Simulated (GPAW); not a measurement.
# Calculated records

```xyz
5
Lattice="2.885 0.000 0.000 0.000 2.885 0.000 0.000 0.000 25.563" Properties=species:S:1:pos:R:3 subject="Cl/Au(100) in an electric field" method="GPAW, PAW setups; slab in vacuum (and 1 further level or step)" program="GPAW 26.7.0" settings_of_one_run="mode pw, cutoff 400 eV, PBE, k mesh (11, 11), fermi-dirac smearing, smearing width 0.1 eV, nbands 140, dipole on, probe 6.8 Å" cost="10 runs, 30 min in all on 1 thread of Intel Xeon Platinum 8488C (Sapphire Rapids), shared host (the runs of this entry)" notes="The in-plane lattice was kept as typed, which isn’t the functional’s own and leaves some strain; spin-orbit coupling and temperature are left out." work_function_upper_and_lower_face="6.561 and 5.056 eV" dipole_along_the_normal="-0.0695 e Å" induced_dipole_per_field="0.497 e Å per V/Å" out_of_plane_polarisability_per_area_alpha_eps_0_a="10.8 Å"
Au    1.442    1.442    9.000
Au    0.000    0.000   11.040
Au    1.442    1.442   13.211
Au    0.000    0.000   15.353
Cl    1.442    1.442   17.453
```

[Logs are printed without paths, hosts, clocks, repeated set-up lines and the standing remarks that a program may print on its own settings, such as how far it seeks lower states.]

[Hosts, paths, dates, database ids (printed as entryN), source tags and the programs' standing remarks are cut or masked in the printed files.]
